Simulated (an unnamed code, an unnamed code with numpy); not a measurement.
# AlBAs2 (invented, CuAu-ordered zincblende type): band edges against volume, part 3 of 3

Aim: follow the gap, extrema and masses of AlBAs2 (invented, CuAu-ordered zincblende type) with volume. The cell was relaxed beforehand at this level; its volume lies 0.7 % over that of the starting entry.

unnamed code; DFT LDA, scalar-relativistic, plane waves, PAW.

So far, gap (eV): step 3 (effective masses) 0.533; step 6 (V/V0 1.06) 0.588; step 9 (V/V0 1.03) 0.601; step 12 (V/V0 0.97) 0.437.

**13. Another volume, V/V0 0.94**

The next volume of the series.

The cell differs from the one that the last finished run ended in (a 3.571 → 3.538 Å, b 3.571 → 3.538 Å, c 5.337 → 5.269 Å).

The input, input.yaml:

```yaml
crystal:
  lattice:
    - [3.5378306847, 0.0, 0.0]
    - [0.0, 3.5378306847, 0.0]
    - [0.0, 0.0, 5.2686669097]
  atoms:
    - { symbol: B, position: [0.0, 0.0, 0.0] }
    - { symbol: Al, position: [0.5, 0.5, 0.5] }
    - { symbol: As, position: [0.0, 0.5, 0.2106232941] }
    - { symbol: As, position: [0.5, 0.0, 0.7893767059] }
kpoints:
  mp_grid: { grid: [10, 10, 8] }
hamiltonian:
  xc: lda
scf:
  occupations: { method: gaussian, width: 0.02 }
output:
  forces: true
  stress: true
  eigenvalues: true
relax:
  adjacent_minimum: "off"
  f_tol: 0.001
  max_steps: 60
  cell: { stress_tol: 0.02, fix: [volume] }
```

Command:

```console
> dft run input.yaml --threads 4 --pin off --max-ram 8192MiB --backend cpu --events-out ev --progress --plain --runs-dir out
```

Numbers of over 12 decimals in the logs are rounded to 6 here.

Output:

```text
[...]
Crystal: 4 atoms, lattice volume = 65.944 Å³
Basis set: ecut = 420 eV, 1277 PW (Γ)
Bands: 22, of which v1, the nominal top of the filled ones, is band 18 counted from 1 (17 counted from 0)
Symmetry: 8 space group operations
[...]
k-points: 105 of 800 (time reversal used)
[...]
--- Relaxed structure (4 steps of the walk, 4 accepted, 1 SCFs on fresh bases) ---
[...]
cell:  # Å, volume = 65.9439 Å³
    - [3.529240, 0, -1.1950358174847327e-18]
    - [0, 3.529240, 0]
    - [-1.7796910673869653e-18, 0, 5.294346]
  atoms:
    - { symbol: B, position: [0, 0, 0] }
    - { symbol: Al, position: [0.5, 0.5, 0.500000] }
    - { symbol: As, position: [0, 0.5, 0.209705] }
    - { symbol: As, position: [0.5, 0, 0.790295] }
[key lines of the parts left out:]
SCF converged after 5 iterations
Free energy (F): -10210.038595 eV
Fermi energy:    10.019182 eV
P = ⅓ Tr σ = 7.0112 GPa (70.112 kbar)
```

The job ended after 19 s (4 threads of Arm Neoverse V1, shared host; peak memory 0.5 GiB; 73 s of CPU time).

Step by step:

```tsv
step	energy less that of the first step (eV)	largest force component (eV/Å)	pressure (GPa)	volume (Å³)
1	0.0000	0.0940	7.12	65.94
2	-0.0012	0.0518	7.01	65.94
3	-0.0013	0.0277	7.01	65.94
4	-0.0013	0.0002	7.01	65.94
5*	-0.0013	0.0001	7.01	65.94
```

Relaxation steps marked * repeat the geometry before them on a plane-wave basis chosen anew for their cell, so energy and pressure can jump there.

The run keeps the 8 symmetry operations that it works with, so distortions that break them were not tested.

```tsv
conventional cell, symmetrised	before	after	change
a (Å)	3.538	3.529	-0.2 %
b (Å)	3.538	3.529	-0.2 %
c (Å)	5.269	5.294	+0.5 %
volume (Å³/atom)	16.49	16.49	-0.0 %
```

The relaxed structure:

```xyz
4
Lattice="3.5292 0.0000 0.0000 0.0000 3.5292 0.0000 0.0000 0.0000 5.2943" Properties=species:S:1:pos:R:3 pbc="T T T"
B     0.0000    0.0000    0.0000
Al    1.7646    1.7646    2.6472
As    0.0000    1.7646    1.1103
As    1.7646    0.0000    4.1841
```

The relaxation ends with a largest force component of 1.5e-4 eV/Å.

**14. Band mesh and path, occupations Gaussian, smearing width 0.01 eV (run 2)**

The input, input.yaml:

```yaml
crystal:
  lattice:
    - [3.5292404698, 0.0, 0.0]
    - [0.0, 3.5292404698, 0.0]
    - [0.0, 0.0, 5.2943461242]
  atoms:
    - { symbol: B, position: [0.0, 0.0, 0.0] }
    - { symbol: Al, position: [0.5, 0.5, 0.5] }
    - { symbol: As, position: [0.0, 0.5, 0.2097053282] }
    - { symbol: As, position: [0.5, 0.0, 0.7902946718] }
kpoints:
  mp_grid: { grid: [10, 10, 8] }
  band_path:
    path:
      - [[0.0, 0.0, 0.0], [0.0, 0.5, 0.0], [0.5, 0.5, 0.0], [0.0, 0.0, 0.0], [0.0, 0.0, 0.5], [0.0, 0.5, 0.5], [0.5, 0.5, 0.5], [0.0, 0.0, 0.5]]
      - [[0.0, 0.5, 0.0], [0.0, 0.5, 0.5]]
      - [[0.5, 0.5, 0.0], [0.5, 0.5, 0.5]]
    npoints: 8
hamiltonian:
  xc: lda
scf:
  occupations: { method: gaussian, width: 0.01 }
  n_extra_bands: 10
output:
  eigenvalues: true
  boltztrap: { nscf_kmesh: [12, 12, 8] }
checkpoint:
  read: start.run
  write: ck
  compress: false
  write_wavefunctions: false
  write_every: 100000
```

Output:

```text
[...]
Crystal: 4 atoms, lattice volume = 65.944 Å³
Basis set: ecut = 420 eV, 1293 PW (Γ)
Bands: 28, of which v1, the nominal top of the filled ones, is band 18 counted from 1 (17 counted from 0)
Symmetry: 8 space group operations
[...]
k-points: 105 of 800 (time reversal used)
[...]
--- Band table (eV; the first three rows and the last of 105) ---
  k-point 0: bands = [... 14 lower, 5.8365, 9.1993, 9.8431, 9.8431, 10.2712, 10.6783, 13.0187, 13.0897, ... 6 higher]
  k-point 1: bands = [... 14 lower, 5.8737, 8.6990, 9.6384, 9.6384, 10.3121, 10.8923, 12.8230, 13.3975, ... 6 higher]
  k-point 2: bands = [... 14 lower, 5.9715, 7.6783, 9.2164, 9.2164, 10.4415, 11.2231, 12.6149, 14.1204, ... 6 higher]
  k-point 104: bands = [... 14 lower, 4.6281, 4.6987, 5.0558, 5.0558, 13.4925, 13.4925, 13.5441, 15.2434, ... 6 higher]
[key lines of the parts left out:]
SCF converged after 6 iterations
Free energy (F): -10210.038595 eV
Fermi energy:    10.019474 eV
```

Elapsed: 10 s, on 4 threads; peak memory 0.5 GiB; 39 s of CPU time.

**15. Curvature at the band edges, V/V0 0.94**

input.yaml, the sections that differ from step 14:

```yaml
kpoints:
  mp_grid: { grid: [10, 10, 8] }
output:
  eigenvalues: true
  eigenstates:
    kpoints:
      - [0.424034645, 0.424034645, 0.0]
      - [0.428528213, 0.424034645, 0.0]
      - [0.424034645, 0.428528213, 0.0]
      - [0.424034645, 0.424034645, 0.006740971]
      - [0.427212078, 0.427212078, 0.0]
      - [0.427212078, 0.420857212, 0.0]
      - [0.427212078, 0.424034645, 0.004766586]
      - [0.427212078, 0.424034645, -0.004766586]
      [... 204 more points cut here ...]
# crystal, hamiltonian, scf, checkpoint: as in step 14
```

Output:

```text
[...]
Crystal: 4 atoms, lattice volume = 65.944 Å³
Basis set: ecut = 420 eV, 1293 PW (Γ)
Bands: 28, of which v1, the nominal top of the filled ones, is band 18 counted from 1 (17 counted from 0)
Symmetry: 8 space group operations
[...]
k-points: 105 of 800 (time reversal used)
[...]
--- Band table (eV; the first three rows and the last of 105) ---
  k-point 0: bands = [... 14 lower, 5.8365, 9.1993, 9.8431, 9.8431, 10.2712, 10.6783, 13.0187, 13.0897, ... 6 higher]
  k-point 1: bands = [... 14 lower, 5.8737, 8.6990, 9.6384, 9.6384, 10.3121, 10.8923, 12.8230, 13.3975, ... 6 higher]
  k-point 2: bands = [... 14 lower, 5.9715, 7.6783, 9.2164, 9.2164, 10.4415, 11.2231, 12.6149, 14.1204, ... 6 higher]
  k-point 104: bands = [... 14 lower, 4.6281, 4.6987, 5.0558, 5.0558, 13.4925, 13.4925, 13.5441, 15.2434, ... 6 higher]
[key lines of the parts left out:]
SCF converged after 6 iterations
Free energy (F): -10210.038595 eV
Fermi energy:    10.019474 eV
```

Wall time 12 s (4 threads); peak memory 0.49 GiB.

Principal masses from central differences at 0.008 and 0.03 1/Å; none where several bands meet, where no mass tensor could be fitted or where the gap at the point is too small for a parabola. Band extrema:

```tsv
band	point	k1	k2	k3	valleys in the zone	degeneracy	E - E_VBM (eV)	direct gap there (eV)	m1 (m_e)	m2 (m_e)	m3 (m_e)	DOS mass of one valley (m_e)	conductivity mass (m_e)	non-parabolicity (1/eV)
conduction	Γ-M 0.85	0.424	0.424	0	4	1	0.3317	3.54	0.331	0.342	0.635	0.416	0.399	-
conduction	Γ	0	0	0	1	1	0.4281	0.4281	0.245	0.245	2.04	0.496	0.346	-
conduction	R	0	-0.5	-0.5	2	1	0.8167	1.456	0.194	0.196	0.418	0.251	0.237	-
valence	Γ	0	0	0	1	2	0	0.4281	-	-	-	-	-	-
```

At V/V0 = 0.94 the gap is 0.33 eV, from Γ to Γ–M at 0.85, against 0.44 eV (Γ to Γ–M at 0.85) at 0.97.

**16. Another volume, V/V0 0.9**

The next volume of the series.

The cell differs from the one that the last finished run ended in (a 3.529 → 3.487 Å, b 3.529 → 3.487 Å, c 5.294 → 5.193 Å).

The input, input.yaml:

```yaml
crystal:
  lattice:
    - [3.4869195676, 0.0, 0.0]
    - [0.0, 3.4869195676, 0.0]
    - [0.0, 0.0, 5.1928482112]
  atoms:
    - { symbol: B, position: [0.0, 0.0, 0.0] }
    - { symbol: Al, position: [0.5, 0.5, 0.5] }
    - { symbol: As, position: [0.0, 0.5, 0.2106232941] }
    - { symbol: As, position: [0.5, 0.0, 0.7893767059] }
kpoints:
  mp_grid: { grid: [10, 10, 8] }
hamiltonian:
  xc: lda
scf:
  occupations: { method: gaussian, width: 0.02 }
output:
  forces: true
  stress: true
  eigenvalues: true
relax:
  adjacent_minimum: "off"
  f_tol: 0.001
  max_steps: 60
  cell: { stress_tol: 0.02, fix: [volume] }
```

Output:

```text
[...]
Crystal: 4 atoms, lattice volume = 63.138 Å³
Basis set: ecut = 420 eV, 1245 PW (Γ)
Bands: 22, of which v1, the nominal top of the filled ones, is band 18 counted from 1 (17 counted from 0)
Symmetry: 8 space group operations
[...]
k-points: 105 of 800 (time reversal used)
[...]
--- Relaxed structure (4 steps of the walk, 4 accepted, 1 SCFs on fresh bases) ---
[...]
cell:  # Å, volume = 63.1378 Å³
    - [3.471841, 0, 0]
    - [0, 3.471841, 0.0]
    - [0, 0.0, 5.238053]
  atoms:
    - { symbol: B, position: [0, 0, 0] }
    - { symbol: Al, position: [0.500000, 0.500000, 0.5] }
    - { symbol: As, position: [0, 0.500000, 0.209090] }
    - { symbol: As, position: [0.500000, 0, 0.790910] }
[key lines of the parts left out:]
SCF converged after 6 iterations
Free energy (F): -10209.864749 eV
Fermi energy:    10.629946 eV
P = ⅓ Tr σ = 13.0500 GPa (130.500 kbar)
```

Wall time 19 s (4 threads); peak memory 0.49 GiB.

The relaxation ends with a largest force component of 2.9e-4 eV/Å.

**17. Bands over the whole zone, occupations Gaussian, smearing width 0.01 eV (run 3)**

The input, input.yaml:

```yaml
crystal:
  lattice:
    - [3.4718406395, 0.0, 0.0]
    - [0.0, 3.4718406395, 0.0]
    - [0.0, 0.0, 5.2380534122]
  atoms:
    - { symbol: B, position: [0.0, 0.0, 0.0] }
    - { symbol: Al, position: [0.5, 0.5, 0.5] }
    - { symbol: As, position: [0.0, 0.5, 0.2090902815] }
    - { symbol: As, position: [0.5, 0.0, 0.7909097185] }
kpoints:
  mp_grid: { grid: [10, 10, 8] }
  band_path:
    path:
      - [[0.0, 0.0, 0.0], [0.0, 0.5, 0.0], [0.5, 0.5, 0.0], [0.0, 0.0, 0.0], [0.0, 0.0, 0.5], [0.0, 0.5, 0.5], [0.5, 0.5, 0.5], [0.0, 0.0, 0.5]]
      - [[0.0, 0.5, 0.0], [0.0, 0.5, 0.5]]
      - [[0.5, 0.5, 0.0], [0.5, 0.5, 0.5]]
    npoints: 8
hamiltonian:
  xc: lda
scf:
  occupations: { method: gaussian, width: 0.01 }
  n_extra_bands: 10
output:
  eigenvalues: true
  boltztrap: { nscf_kmesh: [12, 12, 8] }
checkpoint:
  read: start.run
  write: ck
  compress: false
  write_wavefunctions: false
  write_every: 100000
```

Output:

```text
[...]
Crystal: 4 atoms, lattice volume = 63.138 Å³
Basis set: ecut = 420 eV, 1237 PW (Γ)
Bands: 28, of which v1, the nominal top of the filled ones, is band 18 counted from 1 (17 counted from 0)
Symmetry: 8 space group operations
[...]
k-points: 105 of 800 (time reversal used)
[...]
--- Band table (eV; the first three rows and the last of 105) ---
  k-point 0: bands = [... 14 lower, 6.3273, 9.8195, 10.5315, 10.5315, 10.8738, 11.3685, 13.6834, 13.7803, ... 6 higher]
  k-point 1: bands = [... 14 lower, 6.3646, 9.3354, 10.3161, 10.3161, 10.9201, 11.5596, 13.4980, 14.1037, ... 6 higher]
  k-point 2: bands = [... 14 lower, 6.4625, 8.3114, 9.8767, 9.8767, 11.0605, 11.8788, 13.2660, 14.8579, ... 6 higher]
  k-point 104: bands = [... 14 lower, 5.0239, 5.0963, 5.4855, 5.4855, 14.0954, 14.0954, 14.1089, 16.0115, ... 6 higher]
[key lines of the parts left out:]
SCF converged after 6 iterations
Free energy (F): -10209.864749 eV
Fermi energy:    10.630458 eV
```

Run time: 10 s. Hardware: 4 threads; peak memory 0.49 GiB.

Electronic bands along the path, in eV, zero at the Fermi level of the run; v1 is the highest filled band, c1 the lowest empty one:

```tsv
point	v4	v3	v2	v1	c1	c2	c3	c4
Γ	-4.30	-0.81	-0.10	-0.10	0.24	0.74	3.05	3.15
halfway	-3.83	-3.46	-2.45	-0.31	1.04	2.99	3.74	3.87
X	-5.63	-4.82	-3.14	-0.86	2.16	3.35	3.91	5.08
halfway	-5.21	-4.89	-4.47	-3.08	1.13	2.15	3.07	3.28
M	-4.84	-4.36	-4.36	-3.54	0.22	0.22	0.68	1.06
halfway	-5.64	-4.00	-3.02	-2.47	0.99	3.01	4.28	4.92
Γ	-4.30	-0.81	-0.10	-0.10	0.24	0.74	3.05	3.15
halfway	-4.17	-2.32	-0.75	-0.75	0.43	1.25	2.64	4.23
Z	-4.00	-4.00	-1.28	-1.28	0.77	1.32	3.15	3.92
halfway	-3.60	-3.20	-2.58	-0.99	1.71	3.05	3.16	4.55
R	-3.07	-2.38	-2.27	-0.75	0.78	2.37	3.04	4.04
halfway	-5.41	-3.82	-3.31	-3.03	2.12	2.97	3.07	3.62
A	-5.61	-5.53	-5.14	-5.14	3.46	3.46	3.48	5.38
halfway	-5.11	-4.54	-2.58	-1.92	2.12	2.33	4.81	5.07
Z	-4.00	-4.00	-1.28	-1.28	0.77	1.32	3.15	3.92
jump to X	-5.63	-4.82	-3.14	-0.86	2.16	3.35	3.91	5.08
halfway	-3.66	-3.65	-3.11	-0.80	1.80	3.19	3.34	4.39
R	-3.07	-2.38	-2.27	-0.75	0.78	2.37	3.04	4.04
jump to M	-4.84	-4.36	-4.36	-3.54	0.22	0.22	0.68	1.06
halfway	-5.24	-4.80	-4.80	-4.42	1.45	1.45	1.74	2.54
A	-5.61	-5.53	-5.14	-5.14	3.46	3.46	3.48	5.38
```

The path shows an indirect gap of 0.18 eV (valence top at Γ, conduction bottom between M and Γ). The least direct gap is 0.34 eV.

**18. Effective masses, V/V0 0.9**

input.yaml, the sections that differ from step 17:

```yaml
kpoints:
  mp_grid: { grid: [10, 10, 8] }
output:
  eigenvalues: true
  eigenstates:
    kpoints:
      - [0.424652058, 0.424652058, 0.0]
      - [0.429072543, 0.424652058, 0.0]
      - [0.424652058, 0.429072543, 0.0]
      - [0.424652058, 0.424652058, 0.006669297]
      - [0.427777813, 0.427777813, 0.0]
      - [0.427777813, 0.421526303, 0.0]
      - [0.427777813, 0.424652058, 0.004715905]
      - [0.427777813, 0.424652058, -0.004715905]
      [... 204 more points cut here ...]
# crystal, hamiltonian, scf, checkpoint: as in step 17
```

Output:

```text
[...]
Crystal: 4 atoms, lattice volume = 63.138 Å³
Basis set: ecut = 420 eV, 1237 PW (Γ)
Bands: 28, of which v1, the nominal top of the filled ones, is band 18 counted from 1 (17 counted from 0)
Symmetry: 8 space group operations
[...]
k-points: 105 of 800 (time reversal used)
[...]
--- Band table (eV; the first three rows and the last of 105) ---
  k-point 0: bands = [... 14 lower, 6.3273, 9.8195, 10.5315, 10.5315, 10.8738, 11.3685, 13.6834, 13.7803, ... 6 higher]
  k-point 1: bands = [... 14 lower, 6.3646, 9.3354, 10.3161, 10.3161, 10.9201, 11.5596, 13.4980, 14.1037, ... 6 higher]
  k-point 2: bands = [... 14 lower, 6.4625, 8.3114, 9.8767, 9.8767, 11.0605, 11.8788, 13.2660, 14.8579, ... 6 higher]
  k-point 104: bands = [... 14 lower, 5.0239, 5.0963, 5.4855, 5.4855, 14.0954, 14.0954, 14.1089, 16.0115, ... 6 higher]
[key lines of the parts left out:]
SCF converged after 6 iterations
Free energy (F): -10209.864749 eV
Fermi energy:    10.630458 eV
```

The job ended after 11 s (4 threads; peak memory 0.49 GiB; 44 s of CPU time).

At V/V0 = 0.9 the gap is 0.17 eV, from Γ to Γ–M at 0.85, against 0.33 eV (Γ to Γ–M at 0.85) at 0.94.

**19. Another volume, V/V0 0.85**

The next volume of the series.

The cell differs from the one that the last finished run ended in (a 3.472 → 3.421 Å, b 3.472 → 3.421 Å, c 5.238 → 5.095 Å).

The input, input.yaml:

```yaml
crystal:
  lattice:
    - [3.4211128622, 0.0, 0.0]
    - [0.0, 3.4211128622, 0.0]
    - [0.0, 0.0, 5.0948464575]
  atoms:
    - { symbol: B, position: [0.0, 0.0, 0.0] }
    - { symbol: Al, position: [0.5, 0.5, 0.5] }
    - { symbol: As, position: [0.0, 0.5, 0.2106232941] }
    - { symbol: As, position: [0.5, 0.0, 0.7893767059] }
kpoints:
  mp_grid: { grid: [10, 10, 8] }
hamiltonian:
  xc: lda
scf:
  occupations: { method: gaussian, width: 0.02 }
output:
  forces: true
  stress: true
  eigenvalues: true
relax:
  adjacent_minimum: "off"
  f_tol: 0.001
  max_steps: 60
  cell: { stress_tol: 0.02, fix: [volume] }
```

Output:

```text
[...]
Crystal: 4 atoms, lattice volume = 59.630 Å³
Basis set: ecut = 420 eV, 1165 PW (Γ)
Bands: 22, of which v1, the nominal top of the filled ones, is band 18 counted from 1 (17 counted from 0)
Symmetry: 8 space group operations
[...]
k-points: 105 of 800 (time reversal used)
[...]
--- Relaxed structure (5 steps of the walk, 5 accepted, 2 SCFs on fresh bases) ---
[...]
cell:  # Å, volume = 59.6302 Å³
    - [3.394641, 0, 0]
    - [0, 3.394641, 0.0]
    - [0, 0.0, 5.174616]
  atoms:
    - { symbol: B, position: [0, 0, 0] }
    - { symbol: Al, position: [0.5, 0.5, 0.5] }
    - { symbol: As, position: [0, 0.5, 0.208259] }
    - { symbol: As, position: [0.5, 0, 0.791741] }
[key lines of the parts left out:]
SCF converged after 4 iterations
Free energy (F): -10209.479452 eV
Fermi energy:    11.470290 eV
P = ⅓ Tr σ = 22.4898 GPa (224.898 kbar)
```

Wall time 25 s (4 threads); peak memory 0.48 GiB; 96 s of CPU time.

The relaxation ends with a largest force component of 7.0e-5 eV/Å.

**20. Bands over the whole zone, occupations Fermi-Dirac, smearing width 0.025 eV**

The input, input.yaml:

```yaml
crystal:
  lattice:
    - [3.3946411666, 0.0, 0.0]
    - [0.0, 3.3946411666, 0.0]
    - [0.0, 0.0, 5.1746163527]
  atoms:
    - { symbol: B, position: [0.0, 0.0, 0.0] }
    - { symbol: Al, position: [0.5, 0.5, 0.5] }
    - { symbol: As, position: [0.0, 0.5, 0.2082591505] }
    - { symbol: As, position: [0.5, 0.0, 0.7917408495] }
kpoints:
  mp_grid: { grid: [10, 10, 8] }
  band_path:
    path:
      - [[0.0, 0.0, 0.0], [0.0, 0.5, 0.0], [0.5, 0.5, 0.0], [0.0, 0.0, 0.0], [0.0, 0.0, 0.5], [0.0, 0.5, 0.5], [0.5, 0.5, 0.5], [0.0, 0.0, 0.5]]
      - [[0.0, 0.5, 0.0], [0.0, 0.5, 0.5]]
      - [[0.5, 0.5, 0.0], [0.5, 0.5, 0.5]]
    npoints: 8
hamiltonian:
  xc: lda
scf:
  occupations: { method: fermi_dirac, width: 0.025 }
  n_extra_bands: 10
output:
  eigenvalues: true
  boltztrap: { nscf_kmesh: [12, 12, 8] }
checkpoint:
  read: start.run
  write: ck
  compress: false
  write_wavefunctions: false
  write_every: 100000
```

Output:

```text
[...]
Crystal: 4 atoms, lattice volume = 59.630 Å³
Basis set: ecut = 420 eV, 1165 PW (Γ)
Bands: 28, of which v1, the nominal top of the filled ones, is band 18 counted from 1 (17 counted from 0)
Symmetry: 8 space group operations
[...]
k-points: 105 of 800 (time reversal used)
[...]
--- Band table (eV; the first three rows and the last of 105) ---
  k-point 0: bands = [... 14 lower, 7.0215, 10.6575, 11.4899, 11.4899, 11.7264, 12.3101, 14.6015, 14.7314, ... 6 higher]
  k-point 1: bands = [... 14 lower, 7.0586, 10.1894, 11.2608, 11.2608, 11.7784, 12.4797, 14.4205, 15.0753, ... 6 higher]
  k-point 2: bands = [... 14 lower, 7.1554, 9.1581, 10.8001, 10.8001, 11.9325, 12.7881, 14.1613, 15.8703, ... 6 higher]
  k-point 104: bands = [... 14 lower, 5.5672, 5.6451, 6.0824, 6.0824, 14.8588, 14.8912, 14.8912, 17.0303, ... 6 higher]
[key lines of the parts left out:]
SCF converged after 3 iterations
Free energy (F): -10209.479720 eV
Fermi energy:    11.475586 eV
```

It took 9.1 s on 4 threads; peak memory 0.47 GiB; 35 s of CPU time.

**21. The series**

This step: DFT LDA, scalar-relativistic, plane waves, PAW (unnamed code with numpy post-processing).

Series, by row:

```tsv
V/V0	pressure (GPa)	gap (eV)	VBM	CBM	electron conductivity mass (m_e)	hole conductivity mass (m_e)
1.06	-5.14	0.5882	Γ	R	0.215	0.435
1.03	-2.77	0.6011	Γ	Γ	0.495	0.424
1	0	0.5328	Γ	Γ-M 0.85	0.41	0.415
0.97	3.23	0.4369	Γ	Γ-M 0.85	0.405	0.404
0.94	7.01	0.3317	Γ	Γ-M 0.85	0.399	0.392
0.9	13.05	0.1745	Γ	Γ-M 0.85	0.394	0.37
0.85	22.49	-0.0613	-	-	-	-
```

Table of gap by pressure:

```tsv
pressure (GPa)	gap (eV)
-5.1	0.588
-2.8	0.601
0.0	0.533
3.2	0.437
7.0	0.332
13.1	0.174
22.5	-0.0613
```

**22. Results**

- V/V0, first and last: 1.06 and 0.85
- pressure (GPa), first and last: -5.14 and 22.49
- gap (eV), first and last: 0.5882 and -0.0613

A parabola through the 4 points from 0.0 to 13.1 GPa with the conduction minimum at Γ–M gives a gap of 0.53 eV and a slope of -30 meV/GPa at zero pressure. The conduction-band minimum moves to another point within the series. The gap closes under compression. A real crystal may change phase within this range. Semilocal functionals usually give gaps that are too small, and light masses that are too light along with them. Spin–orbit coupling is left out, which can shift and split bands of the heavier elements. The structure was built on a prototype and is not known to exist; its stability against other structures was not tested.

[Launcher and loader lines and one remark on files are left out of these logs.]

[Logs are printed without paths, hosts, clocks, repeated set-up lines and the standing remarks that a program may print on its own settings, such as how far it seeks lower states.]

[Hosts, paths, dates, database ids (printed as entryN), source tags and the programs' standing remarks are cut or masked in the printed files.]
